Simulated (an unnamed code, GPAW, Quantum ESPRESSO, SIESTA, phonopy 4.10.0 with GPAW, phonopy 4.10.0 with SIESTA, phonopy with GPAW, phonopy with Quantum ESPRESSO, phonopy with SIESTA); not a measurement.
# TiPbS3 (Pm-3m): modes at Γ in several programs, part 2 of 2

Is this structure of TiPbS3 (Pm-3m) stable at the zone centre, and do the programs agree?

Quantum ESPRESSO 7.5; DFT LDA, plane waves, GBRV ultrasoft pseudopotentials (first level; the others are named where they enter).

So far, highest optical zone-centre mode (no LO-TO term) (cm⁻¹): step 5 (force constants by phonopy, Quantum ESPRESSO LDA (own cell)) 378.

The structure was built from a prototype and need not be the compound's stable phase.

**7. Displaced cells, SIESTA LDA TZP (own cell)**

Level of this step: DFT LDA, numerical atomic orbitals (TZP), PseudoDojo norm-conserving pseudopotentials converted to PSML (SIESTA).

The input, forces.py:

```python
import os
import numpy as np
from ase.io import read, write
from ase.units import Rydberg
from ase.calculators.siesta import Siesta
from ase.calculators.siesta.parameters import Species
from glob import glob

def calculator(label):
    return Siesta(label='siesta', directory=label, command='mpirun -n 4 siesta < PREFIX.fdf > PREFIX.out', xc='PW92', basis_set='TZP',
                  energy_shift=0.002 * Rydberg, mesh_cutoff=800 * Rydberg, spin='non-polarized', pseudo_path=os.path.abspath('pseudo'), symlink_pseudos=True,
                  species=[Species(symbol=e, basis_set='TZP', pseudopotential=e + '.psml') for e in ['Pb', 'Ti', 'S']],
                  fdf_arguments={'kgrid.MonkhorstPack': ['8 0 0 0.0', '0 8 0 0.0', '0 0 8 0.0'], 'SCF.DM.Tolerance': 1e-6, 'MaxSCFIterations': 200, 'SCF.MustConverge': True,
                                 'ElectronicTemperature': '0.1 eV', 'SCF.Mixer.Weight': 0.2, 'SCF.Mixer.History': 8, 'Diag.ParallelOverK': True,
                                 'Grid.CellSampling': ['0.5 0.5 0.0', '0.5 0.0 0.5', '0.0 0.5 0.5']})

forces = []
for name in sorted(glob('POSCAR-*')):
    atoms = read(name, format='vasp')
    atoms.calc = calculator(name.replace('POSCAR', 'disp'))
    forces.append(atoms.get_forces())
    print(name, 'energy', round(atoms.get_potential_energy(), 6), 'eV  largest force', round(float(abs(forces[-1]).max()), 5), 'eV/A', flush=True)
np.save('forces.npy', np.array(forces))
```

The input, POSCAR:

```
Pb Ti S 
 1.0000000000000000
     4.6820415999999998    0.0000000000000000    0.0000000000000000
     0.0000000000000000    4.6820415999999998    0.0000000000000000
     0.0000000000000000    0.0000000000000000    4.6820415999999998
 Pb  Ti  S  
   1   1   3
Direct
  0.0000000000000000  0.0000000000000000  0.0000000000000000
  0.5000000000000000  0.5000000000000000  0.5000000000000000
  0.5000000000000000  0.5000000000000000  0.0000000000000000
  0.5000000000000000  0.0000000000000000  0.5000000000000000
  0.0000000000000000  0.5000000000000000  0.5000000000000000
```

The input, displace.py:

```python
import phonopy
from phonopy.interface.calculator import read_crystal_structure, write_supercells_with_displacements

cell, info = read_crystal_structure('POSCAR', interface_mode='vasp')
ph = phonopy.Phonopy(cell, supercell_matrix=[1, 1, 1], primitive_matrix='P')
ph.generate_displacements(distance=0.01)
write_supercells_with_displacements('vasp', ph.supercell, ph.supercells_with_displacements)
ph.save('phonopy_disp.yaml')
print(len(ph.supercells_with_displacements), 'displaced supercells of', len(ph.supercell), 'atoms')
```

Command:

```
$ python displace.py
$ python forces.py
```

The log of the run:

```text
POSCAR-001 energy -4432.646726 eV  largest force 0.01847 eV/A
POSCAR-002 energy -4432.646495 eV  largest force 0.06691 eV/A
POSCAR-003 energy -4432.646317 eV  largest force 0.08973 eV/A
```

Hardware: 4 MPI ranks of Arm Neoverse V2, shared host.

Numbers from this step:

* net force left over, by displaced cell: 3.00e-5, 1.00e-4, 2.00e-4 eV/Å

The largest force components lie between 0.018 and 0.090 eV/Å.

**8. Force constants by phonopy, SIESTA LDA TZP (own cell)**

The input, phonons.py:

```python
import numpy as np
import phonopy

ph = phonopy.load('phonopy_disp.yaml', produce_fc=False, is_nac=False)
f = np.load('forces.npy')
ph.forces = f - f.mean(axis=1, keepdims=True)
ph.produce_force_constants()
ph.symmetrize_force_constants()
ph.run_qpoints([[0, 0, 0]])
print('THz', np.round(ph.qpoints.frequencies[0], 3))
ph.set_irreps([0, 0, 0], degeneracy_tolerance=0.05)
ph.show_irreps()
```

Command:

```
$ python phonons.py
```

The log of the run:

```text
THz [-3.003 -3.003 -3.003 -2.008 -2.008 -2.008 -0.77  -0.77  -0.77  -0.
  0.     0.    11.225 11.225 11.225]

-------------------------------
  Irreducible representations
-------------------------------
q-point: [0. 0. 0.]
Point group: m-3m
Point group at q-point: m-3m

Original rotation matrices:

     1         2         3         4         5         6
 --------  --------  --------  --------  --------  --------
  1  0  0  -1  0  0   0 -1  0   0  1  0  -1  0  0   1  0  0
  0  1  0   0 -1  0   1  0  0  -1  0  0   0 -1  0   0  1  0
  0  0  1   0  0 -1   0  0  1   0  0 -1   0  0  1   0  0 -1

     7         8         9        10        11        12
 --------  --------  --------  --------  --------  --------
  0  1  0   0 -1  0   1  0  0  -1  0  0   0 -1  0   0  1  0
 -1  0  0   1  0  0   0 -1  0   0  1  0  -1  0  0   1  0  0
  0  0  1   0  0 -1   0  0 -1   0  0  1   0  0 -1   0  0  1

    13        14        15        16        17        18
 --------  --------  --------  --------  --------  --------
 -1  0  0   1  0  0   0  1  0   0 -1  0   0  0  1   0  0 -1
  0  1  0   0 -1  0   1  0  0  -1  0  0   1  0  0  -1  0  0
  0  0 -1   0  0  1   0  0 -1   0  0  1   0  1  0   0 -1  0

    19        20        21        22        23        24
 --------  --------  --------  --------  --------  --------
  0  0  1   0  0 -1   0  0  1   0  0 -1   0  0  1   0  0 -1
  0 -1  0   0  1  0  -1  0  0   1  0  0   0  1  0   0 -1  0
  1  0  0  -1  0  0   0 -1  0   0  1  0  -1  0  0   1  0  0

    25        26        27        28        29        30
 --------  --------  --------  --------  --------  --------
  0  0 -1   0  0  1   0  0 -1   0  0  1   0  0 -1   0  0  1
  1  0  0  -1  0  0   0 -1  0   0  1  0  -1  0  0   1  0  0
  0 -1  0   0  1  0  -1  0  0   1  0  0   0  1  0   0 -1  0

    31        32        33        34        35        36
 --------  --------  --------  --------  --------  --------
  0  0 -1   0  0  1   0  1  0   0 -1  0   1  0  0  -1  0  0
[...]
37        38        39        40        41        42
 --------  --------  --------  --------  --------  --------
[...]
43        44        45        46        47        48
 --------  --------  --------  --------  --------  --------
[...]
Transformation matrix:

 1.000  0.000  0.000
 0.000  1.000  0.000
 0.000  0.000  1.000

Rotation matrices after transformation matrix:

     E         i        C4        S4       C4^2       sgh
 --------  --------  --------  --------  --------  --------
[...]
C4        S4       C4^2       sgh       C2        sgd
 --------  --------  --------  --------  --------  --------
[...]
C4^2       sgh       C2        sgd       C3        S6
 --------  --------  --------  --------  --------  --------
[...]
C2        sgd       C3        S6        C4        S4
 --------  --------  --------  --------  --------  --------
[...]
C3        S6        C2        sgd       C3        S6
 --------  --------  --------  --------  --------  --------
[...]
C4        S4        C3        S6        C4        S4
 --------  --------  --------  --------  --------  --------
[...]
0  1  0   0 -1  0   0  0  1   0  0 -1   0  0  1   0  0 -1
  1  0  0  -1  0  0   1  0  0  -1  0  0   0 -1  0   0  1  0

    C3        S6        C2        sgd       C3        S6
 --------  --------  --------  --------  --------  --------
  0 -1  0   0  1  0  -1  0  0   1  0  0   0 -1  0   0  1  0
  0  0  1   0  0 -1   0  0  1   0  0 -1   0  0 -1   0  0  1
 -1  0  0   1  0  0   0  1  0   0 -1  0   1  0  0  -1  0  0

    C2        sgd       C3        S6        C4        S4
 --------  --------  --------  --------  --------  --------
 -1  0  0   1  0  0   0  1  0   0 -1  0   1  0  0  -1  0  0
  0  0 -1   0  0  1   0  0 -1   0  0  1   0  0 -1   0  0  1
  0 -1  0   0  1  0  -1  0  0   1  0  0   0  1  0   0 -1  0

Character table:

  1 (  -3.003): T1u
    ( 3,   0.0) ( 3, 180.0) ( 1,   0.0) ( 1, 180.0) ( 1, 180.0) ( 1,   0.0)
    ( 1,   0.0) ( 1, 180.0) ( 1, 180.0) ( 1,   0.0) ( 1, 180.0) ( 1,   0.0)
    ( 1, 180.0) ( 1,   0.0) ( 1, 180.0) ( 1,   0.0) ( 0,   0.0) ( 0,   0.0)
    ( 1, 180.0) ( 1,   0.0) ( 0,   0.0) ( 0,   0.0) ( 1,   0.0) ( 1, 180.0)
    ( 0,   0.0) ( 0,   0.0) ( 1, 180.0) ( 1,   0.0) ( 0,   0.0) ( 0,   0.0)
    ( 1,   0.0) ( 1, 180.0) ( 0,   0.0) ( 0,   0.0) ( 1,   0.0) ( 1, 180.0)
    ( 0,   0.0) ( 0,   0.0) ( 1, 180.0) ( 1,   0.0) ( 0,   0.0) ( 0,   0.0)
    ( 1, 180.0) ( 1,   0.0) ( 0,   0.0) ( 0,   0.0) ( 1,   0.0) ( 1, 180.0)

  4 (  -2.008): T2u
    ( 3,   0.0) ( 3, 180.0) ( 1, 180.0) ( 1,   0.0) ( 1, 180.0) ( 1,   0.0)
    ( 1, 180.0) ( 1,   0.0) ( 1, 180.0) ( 1,   0.0) ( 1,   0.0) ( 1, 180.0)
    ( 1, 180.0) ( 1,   0.0) ( 1,   0.0) ( 1, 180.0) ( 0,   0.0) ( 0,   0.0)
    ( 1,   0.0) ( 1, 180.0) ( 0,   0.0) ( 0,   0.0) ( 1, 180.0) ( 1,   0.0)
    ( 0,   0.0) ( 0,   0.0) ( 1,   0.0) ( 1, 180.0) ( 0,   0.0) ( 0,   0.0)
    ( 1, 180.0) ( 1,   0.0) ( 0,   0.0) ( 0,   0.0) ( 1, 180.0) ( 1,   0.0)
    ( 0,   0.0) ( 0,   0.0) ( 1,   0.0) ( 1, 180.0) ( 0,   0.0) ( 0,   0.0)
    ( 1,   0.0) ( 1, 180.0) ( 0,   0.0) ( 0,   0.0) ( 1, 180.0) ( 1,   0.0)

  7 (  -0.770): T1u
[...]
10 (  -0.000): T1u
[...]
13 (  11.225): T1u
    ( 3,   0.0) ( 3, 180.0) ( 1,   0.0) ( 1, 180.0) ( 1, 180.0) ( 1,   0.0)
    ( 1,   0.0) ( 1, 180.0) ( 1, 180.0) ( 1,   0.0) ( 1, 180.0) ( 1,   0.0)
    ( 1, 180.0) ( 1,   0.0) ( 1, 180.0) ( 1,   0.0) ( 0,   0.0) ( 0,   0.0)
    ( 1, 180.0) ( 1,   0.0) ( 0,   0.0) ( 0,   0.0) ( 1,   0.0) ( 1, 180.0)
    ( 0,   0.0) ( 0,   0.0) ( 1, 180.0) ( 1,   0.0) ( 0,   0.0) ( 0,   0.0)
    ( 1,   0.0) ( 1, 180.0) ( 0,   0.0) ( 0,   0.0) ( 1,   0.0) ( 1, 180.0)
    ( 0,   0.0) ( 0,   0.0) ( 1, 180.0) ( 1,   0.0) ( 0,   0.0) ( 0,   0.0)
    ( 1, 180.0) ( 1,   0.0) ( 0,   0.0) ( 0,   0.0) ( 1,   0.0) ( 1, 180.0)
```

Numbers from this step:

- highest optical zone-centre mode (no LO-TO term): 374.4 cm⁻¹
- lowest optical zone-centre mode: -100.2 cm⁻¹

No LO-TO term; unit eigenvectors of the mass-weighted matrix. Modes at Γ, with each element's share of the kinetic energy (negative means imaginary):

| mode | frequency (cm⁻¹) | symmetry | Pb % | Ti % | S % |
| --- | --- | --- | --- | --- | --- |
| 1 | -100.2 | T1u | 23 | 2 | 75 |
| 2 | -100.2 | T1u | 23 | 2 | 75 |
| 3 | -100.2 | T1u | 23 | 2 | 75 |
| 4 | -67.0 | T2u | 0 | 0 | 100 |
| 5 | -67.0 | T2u | 0 | 0 | 100 |
| 6 | -67.0 | T2u | 0 | 0 | 100 |
| 7 | -25.7 | T1u | 18 | 70 | 12 |
| 8 | -25.7 | T1u | 18 | 70 | 12 |
| 9 | -25.7 | T1u | 18 | 70 | 12 |
| 10 | 0.0 | T1u | 59 | 14 | 27 |
| 11 | 0.0 | T1u | 59 | 14 | 27 |
| 12 | 0.0 | T1u | 59 | 14 | 27 |
| 13 | 374.4 | T1u | 0 | 14 | 86 |
| 14 | 374.4 | T1u | 0 | 14 | 86 |
| 15 | 374.4 | T1u | 0 | 14 | 86 |

The highest optical mode goes from 378 cm⁻¹ in the first level to 374 cm⁻¹, in a cell 1.3 % larger, which alone would push it that way.

**9. Side by side: Quantum ESPRESSO LDA GBRV ultrasoft 40 (own cell) and SIESTA LDA TZP (own cell)**

Both runs label their modes, so like is set beside like.

Numbers from this step:

- root-mean-square difference: 24.6 cm⁻¹
- largest difference: 49 cm⁻¹

Optical modes, paired by symmetry label. Frequencies side by side, by row:

| q (reciprocal lattice) | mode | Quantum ESPRESSO LDA GBRV ultrasoft 40 (own cell) (cm⁻¹) | SIESTA LDA TZP (own cell) (cm⁻¹) |
| --- | --- | --- | --- |
| 0 0 0 | 1 | -99.77 | -100.2 |
| 0 0 0 | 2 | -99.77 | -100.2 |
| 0 0 0 | 3 | -99.77 | -100.2 |
| 0 0 0 | 4 | -64.4 | -67 |
| 0 0 0 | 5 | -64.4 | -67 |
| 0 0 0 | 6 | -64.4 | -67 |
| 0 0 0 | 10 | 23.31 | -25.69 |
| 0 0 0 | 11 | 23.31 | -25.69 |
| 0 0 0 | 12 | 23.31 | -25.69 |
| 0 0 0 | 13 | 378.1 | 374.4 |
| 0 0 0 | 14 | 378.1 | 374.4 |
| 0 0 0 | 15 | 378.1 | 374.4 |

The largest difference on the solved modes is 49.0 cm⁻¹, 13 % of the first level's highest frequency, on a mode that goes from 23 to 26i cm⁻¹.

**10. Forces on displaced atoms, GPAW LDA dzp**

Atomic orbitals (dzp) on a grid make a smaller and less complete basis than plane waves.

This step: DFT LDA, scalar-relativistic, numerical atomic orbitals (dzp), GPAW PAW setups (GPAW 26.7.0).

The input, forces.py:

```python
import os
import numpy as np
from ase.io import read, write
from gpaw import GPAW, FermiDirac
from glob import glob
from ase.parallel import parprint, world

def calculator(label):
    return GPAW(mode='lcao', basis='dzp', h=0.14, xc='LDA', kpts={'size': (8, 8, 8), 'gamma': True},
                occupations=FermiDirac(0.1), convergence={'density': 1e-7}, maxiter=200, txt=label + '.txt')

forces = []
for name in sorted(glob('POSCAR-*')):
    atoms = read(name, format='vasp')
    atoms.calc = calculator(name.replace('POSCAR', 'disp'))
    forces.append(atoms.get_forces())
    parprint(name, 'energy', round(atoms.get_potential_energy(), 6), 'eV  largest force', round(float(abs(forces[-1]).max()), 5), 'eV/A', flush=True)
if world.rank == 0:
    np.save('forces.npy', np.array(forces))
```

The input, POSCAR:

```
Pb Ti S 
 1.0000000000000000
     4.6622694999999981    0.0000000000000000    0.0000000000000000
     0.0000000000000000    4.6622694999999981    0.0000000000000000
     0.0000000000000000    0.0000000000000000    4.6622694999999981
 Pb  Ti  S  
   1   1   3
Direct
  0.0000000000000000  0.0000000000000000  0.0000000000000000
  0.5000000000000000  0.5000000000000000  0.5000000000000000
  0.5000000000000000  0.5000000000000000  0.0000000000000000
  0.5000000000000000  0.0000000000000000  0.5000000000000000
  0.0000000000000000  0.5000000000000000  0.5000000000000000
```

displace.py is that of step 7.

Command:

```
$ python displace.py
$ mpirun -n 4 gpaw python forces.py
```

The log of the run:

```text
POSCAR-001 energy -29.066207 eV  largest force 0.02954 eV/A
POSCAR-002 energy -29.065881 eV  largest force 0.07189 eV/A
POSCAR-003 energy -29.065597 eV  largest force 0.10554 eV/A
```

Worked out from the results:

* net force left over, by displaced cell: 0.01262, 6.00e-5, 0.01027 eV/Å

The largest force components lie between 0.030 and 0.11 eV/Å. The forces don't sum to zero: up to 0.013 eV/Å is left over, a ripple of the grid that the frequencies inherit.

**11. From forces to phonons, GPAW LDA dzp**

phonons.py is that of step 8.

Command:

```
$ python phonons.py
```

The log of the run:

```text
THz [-2.866 -2.866 -2.866 -0.    -0.    -0.     0.977  0.977  0.977  2.77
  2.77   2.77  11.96  11.96  11.96 ]

-------------------------------
  Irreducible representations
-------------------------------
q-point: [0. 0. 0.]
Point group: m-3m
Point group at q-point: m-3m

Original rotation matrices:

     1         2         3         4         5         6
 --------  --------  --------  --------  --------  --------
  1  0  0  -1  0  0   0 -1  0   0  1  0  -1  0  0   1  0  0
  0  1  0   0 -1  0   1  0  0  -1  0  0   0 -1  0   0  1  0
  0  0  1   0  0 -1   0  0  1   0  0 -1   0  0  1   0  0 -1

     7         8         9        10        11        12
 --------  --------  --------  --------  --------  --------
[...]
13        14        15        16        17        18
 --------  --------  --------  --------  --------  --------
[...]
37        38        39        40        41        42
[...]
43        44        45        46        47        48
[...]
Transformation matrix:

 1.000  0.000  0.000
 0.000  1.000  0.000
[...]
C2        sgd       C3        S6        C4        S4
[...]
C3        S6        C2        sgd       C3        S6
[...]
C4        S4        C3        S6        C4        S4
[...]
C3        S6        C2        sgd       C3        S6
 --------  --------  --------  --------  --------  --------
[...]
C2        sgd       C3        S6        C4        S4
 --------  --------  --------  --------  --------  --------
[...]
0  0 -1   0  0  1   0  0 -1   0  0  1   0  0 -1   0  0  1
  0 -1  0   0  1  0  -1  0  0   1  0  0   0  1  0   0 -1  0

Character table:

  1 (  -2.866): T1u
    ( 3,   0.0) ( 3, 180.0) ( 1,   0.0) ( 1, 180.0) ( 1, 180.0) ( 1,   0.0)
    ( 1,   0.0) ( 1, 180.0) ( 1, 180.0) ( 1,   0.0) ( 1, 180.0) ( 1,   0.0)
    ( 1, 180.0) ( 1,   0.0) ( 1, 180.0) ( 1,   0.0) ( 0,   0.0) ( 0,   0.0)
[...]
4 (  -0.000): T1u
[...]
7 (   0.977): T1u
[...]
10 (   2.770): T2u
[...]
13 (  11.960): T1u
[...]
( 0,   0.0) ( 0,   0.0) ( 1, 180.0) ( 1,   0.0) ( 0,   0.0) ( 0,   0.0)
    ( 1, 180.0) ( 1,   0.0) ( 0,   0.0) ( 0,   0.0) ( 1,   0.0) ( 1, 180.0)
```

Numbers from this step:

- highest optical zone-centre mode (no LO-TO term): 398.9 cm⁻¹
- lowest optical zone-centre mode: -95.6 cm⁻¹

No LO-TO term; unit eigenvectors of the mass-weighted matrix. Modes at Γ, with each element's share of the kinetic energy (negative means imaginary):

| mode | frequency (cm⁻¹) | symmetry | Pb % | Ti % | S % |
| --- | --- | --- | --- | --- | --- |
| 1 | -95.6 | T1u | 34 | 1 | 65 |
| 2 | -95.6 | T1u | 34 | 1 | 65 |
| 3 | -95.6 | T1u | 34 | 1 | 65 |
| 4 | 0.0 | T1u | 59 | 14 | 27 |
| 5 | 0.0 | T1u | 59 | 14 | 27 |
| 6 | 0.0 | T1u | 59 | 14 | 27 |
| 7 | 32.6 | T1u | 7 | 72 | 21 |
| 8 | 32.6 | T1u | 7 | 72 | 21 |
| 9 | 32.6 | T1u | 7 | 72 | 21 |
| 10 | 92.4 | T2u | 0 | 0 | 100 |
| 11 | 92.4 | T2u | 0 | 0 | 100 |
| 12 | 92.4 | T2u | 0 | 0 | 100 |
| 13 | 398.9 | T1u | 0 | 13 | 87 |
| 14 | 398.9 | T1u | 0 | 13 | 87 |
| 15 | 398.9 | T1u | 0 | 13 | 87 |

Displacements in mode 3 (-95.6 cm⁻¹), the largest set to 1:
```
Pb1 -0.01  0.07  0.44
Ti2  0.00 -0.03 -0.17
S3   0.03 -0.15 -0.57
S4   0.03 -0.08 -1.00
S5   0.02 -0.15 -1.00
```

Displacements in mode 9 (32.6 cm⁻¹), the largest set to 1:
```
Pb1  0.02  0.01 -0.15
Ti2 -0.11 -0.06  1.00
S3   0.05  0.03  0.30
S4   0.05 -0.02 -0.42
S5  -0.03  0.03 -0.42
```

The highest optical mode goes from 378 cm⁻¹ in the first level to 399 cm⁻¹ in the same cell.

**12. Side by side: Quantum ESPRESSO LDA GBRV ultrasoft 40 (own cell) and GPAW LDA dzp**

Worked out from the results:

```
root-mean-square difference : 79.25 cm⁻¹
largest difference          : 156.8 cm⁻¹
```

Optical modes, paired by symmetry label. Frequencies side by side, by row:

| q (reciprocal lattice) | mode | Quantum ESPRESSO LDA GBRV ultrasoft 40 (own cell) (cm⁻¹) | GPAW LDA dzp (cm⁻¹) |
| --- | --- | --- | --- |
| 0 0 0 | 1 | -99.77 | -95.6 |
| 0 0 0 | 2 | -99.77 | -95.6 |
| 0 0 0 | 3 | -99.77 | -95.6 |
| 0 0 0 | 4 | -64.4 | 92.39 |
| 0 0 0 | 5 | -64.4 | 92.39 |
| 0 0 0 | 6 | -64.4 | 92.39 |
| 0 0 0 | 10 | 23.31 | 32.59 |
| 0 0 0 | 11 | 23.31 | 32.59 |
| 0 0 0 | 12 | 23.31 | 32.59 |
| 0 0 0 | 13 | 378.1 | 398.9 |
| 0 0 0 | 14 | 378.1 | 398.9 |
| 0 0 0 | 15 | 378.1 | 398.9 |

The largest difference on the solved modes is 156.8 cm⁻¹, 41 % of the first level's highest frequency, on a mode that goes from 64i to 92 cm⁻¹.

**13. The ladder**

Results are set side by side.

Optical modes at the zone centre, no LO-TO term. Levels:

| level | volume (Å³/atom) | highest (cm⁻¹) | median (cm⁻¹) | lowest optical (cm⁻¹) | imaginary modes |
| --- | --- | --- | --- | --- | --- |
| Quantum ESPRESSO LDA GBRV ultrasoft 40 (own cell) | 20.27 | 378.1 | -20.5 | -99.8 | 6 |
| SIESTA LDA TZP (own cell) | 20.53 | 374.4 | -46.3 | -100.2 | 9 |
| GPAW LDA dzp | 20.27 | 398.9 | 62.5 | -95.6 | 3 |

The highest mode spans 374.4 to 398.9 cm⁻¹ over the rows.

**14. Summary of results**

```json
{
  "space group after relaxation": "Pm-3m",
  "highest and lowest optical mode, Quantum ESPRESSO LDA GBRV ultrasoft 40 (own cell)": "378 and -100 cm⁻¹",
  "highest and lowest optical mode, SIESTA LDA TZP (own cell)": "374 and -100 cm⁻¹",
  "highest and lowest optical mode, GPAW LDA dzp": "399 and -96 cm⁻¹",
  "highest optical zone-centre mode (no LO-TO term) (first level)": "378.1 cm⁻¹"
}
```

What this shows: With Quantum ESPRESSO LDA the optical modes of TiPbS3 at the zone centre run from 100i to 378 cm⁻¹, so the structure is a saddle point at this level. In the first level's cell, GPAW LDA dzp misses Quantum ESPRESSO LDA GBRV ultrasoft 40 by 21 % of its highest frequency (root mean square). Each in its own relaxed cell, SIESTA LDA TZP misses Quantum ESPRESSO LDA GBRV ultrasoft 40 by 6.5 % of its highest frequency (root mean square). SIESTA LDA TZP (own cell) and GPAW LDA dzp stand 23 % apart by the same measure. Imaginary modes count as negative numbers here; near zero a small change of the force constants moves a frequency far, so these shares overstate differences in soft modes and another measure could rank the levels otherwise. The forces of GPAW LDA dzp don't sum to zero, a ripple of the grid, which takes part in the differences above. Every level has imaginary modes at the zone centre, so this structure is a saddle point. These are harmonic frequencies at zero temperature: anharmonic shifts and linewidths and thermal expansion are left out. Spin-orbit coupling is left out, which can matter for the heavy elements here. In a metal the frequencies hang on the k mesh and the smearing, most of all near Kohn anomalies. The unnamed code's run uses PAW files made for PBE under another functional. The structure is a hypothetical one, built on a prototype. The electrons are smeared by 0.1 eV in the forces, which acts like an electron temperature; in a metal or semimetal, modes can move by several per cent with it and with the k mesh.

[Host names and launcher messages were left out of these logs when they were recorded.]

[Logs are printed without paths, hosts, clocks, repeated set-up lines and the standing remarks that a program may print on its own settings, such as how far it seeks lower states.]

[Hosts, paths, dates, database ids (printed as entryN), source tags and the programs' standing remarks are cut or masked in the printed files.]
